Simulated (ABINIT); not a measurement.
Entries from a set of simulations; values are calculated unless marked as measured.

### TlGeH3 (Pm-3m): zone-centre phonons

The structure is cubic, space group Pm-3m (No. 221). The conventional cell has a = 3.849 Å, b = 3.849 Å, c = 3.849 Å, α = 90.00°, β = 90.00°, γ = 90.00°. Nearest to Tl lie 12 H at 2.72 Å. Ge has 6 H at 1.92 Å nearest. Nearest to H lie 2 Ge at 1.92 Å. Farther neighbours are not listed.

- method: DFT LDA, scalar-relativistic, plane waves, HGH norm-conserving pseudopotentials
- program: ABINIT 10.8.3
- settings of one run: cutoff 35 Ha, 6×6×6 k-mesh, nonlocal form Legendre, fermi-dirac occupations, smearing width 0.01 Ha, q point (0, 0, 0), tolvrs 1.00e-10
- notes: The structure was built from a prototype and need not be the compound’s stable phase. The program’s warnings: Pseudopotential file pspxc: 1, not equal TO input ixc: 7 
. These are harmonic frequencies: anharmonic shifts and widths and the lattice’s thermal expansion are left out. Spin-orbit coupling is left out, which can matter for the heavy elements here. The HGH files keep few electrons and have no core correction, which is cheap but rough for Ge and Tl. In a metal the frequencies hang on the k mesh and the smearing, most of all near Kohn anomalies.
- space group after relaxation: Pm-3m
- volume per atom: 11.4 Å³
- highest optical zone-centre mode (no LO-TO term): 554.9 cm⁻¹
- lowest optical zone-centre mode: -908.7 cm⁻¹
- imaginary optical modes at the zone centre (no q mesh in this session): yes

At the LDA level the optical modes of TlGeH3 (Pm-3m) at the zone centre run from 909i to 555 cm⁻¹, so the structure is a saddle point, with 3 modes beyond 10i cm⁻¹ there. The base run prints -0.48 GPa, mostly the error of a finite basis; the relaxation, with a smoothed and higher cutoff, had brought the cell to rest.

Measured cost of this study's runs, whether or not they are used above (ABINIT, LDA, TlGeH3, 5 atoms), on shared hosts:

| run | k-mesh | cutoff | hardware | runs | wall time |
| --- | --- | --- | --- | --- | --- |
| single point | 4×4×4 | 35 Ha | 2 MPI ranks of Arm Neoverse V1 | 1 | 7.2 s |
| relax cell and atoms | 4×4×4 | 35 Ha | 2 MPI ranks of Arm Neoverse V1 | 2 | 7.9 to 84 s each |
| relax cell and atoms | 6×6×6 | 43 Ha | 2 MPI ranks of Arm Neoverse V1 | 1 | 19 s |
| single point | 6×6×6 | 35 Ha | 2 MPI ranks of Arm Neoverse V1 | 1 | 14 s |
| zone-centre linear response | 6×6×6 | 35 Ha | 2 MPI ranks of Arm Neoverse V1 | 1 | 89 s |
| zone-centre analysis | 6×6×6 | 35 Ha | 1 thread of Arm Neoverse V1 | 2 | 0.52 to 0.53 s each |

Each time is that of one step. Some steps read the files of earlier runs, which need not all be listed here.

[Hosts, paths, dates, database ids (printed as entryN), source tags and the programs' standing remarks are cut or masked in the printed files.]
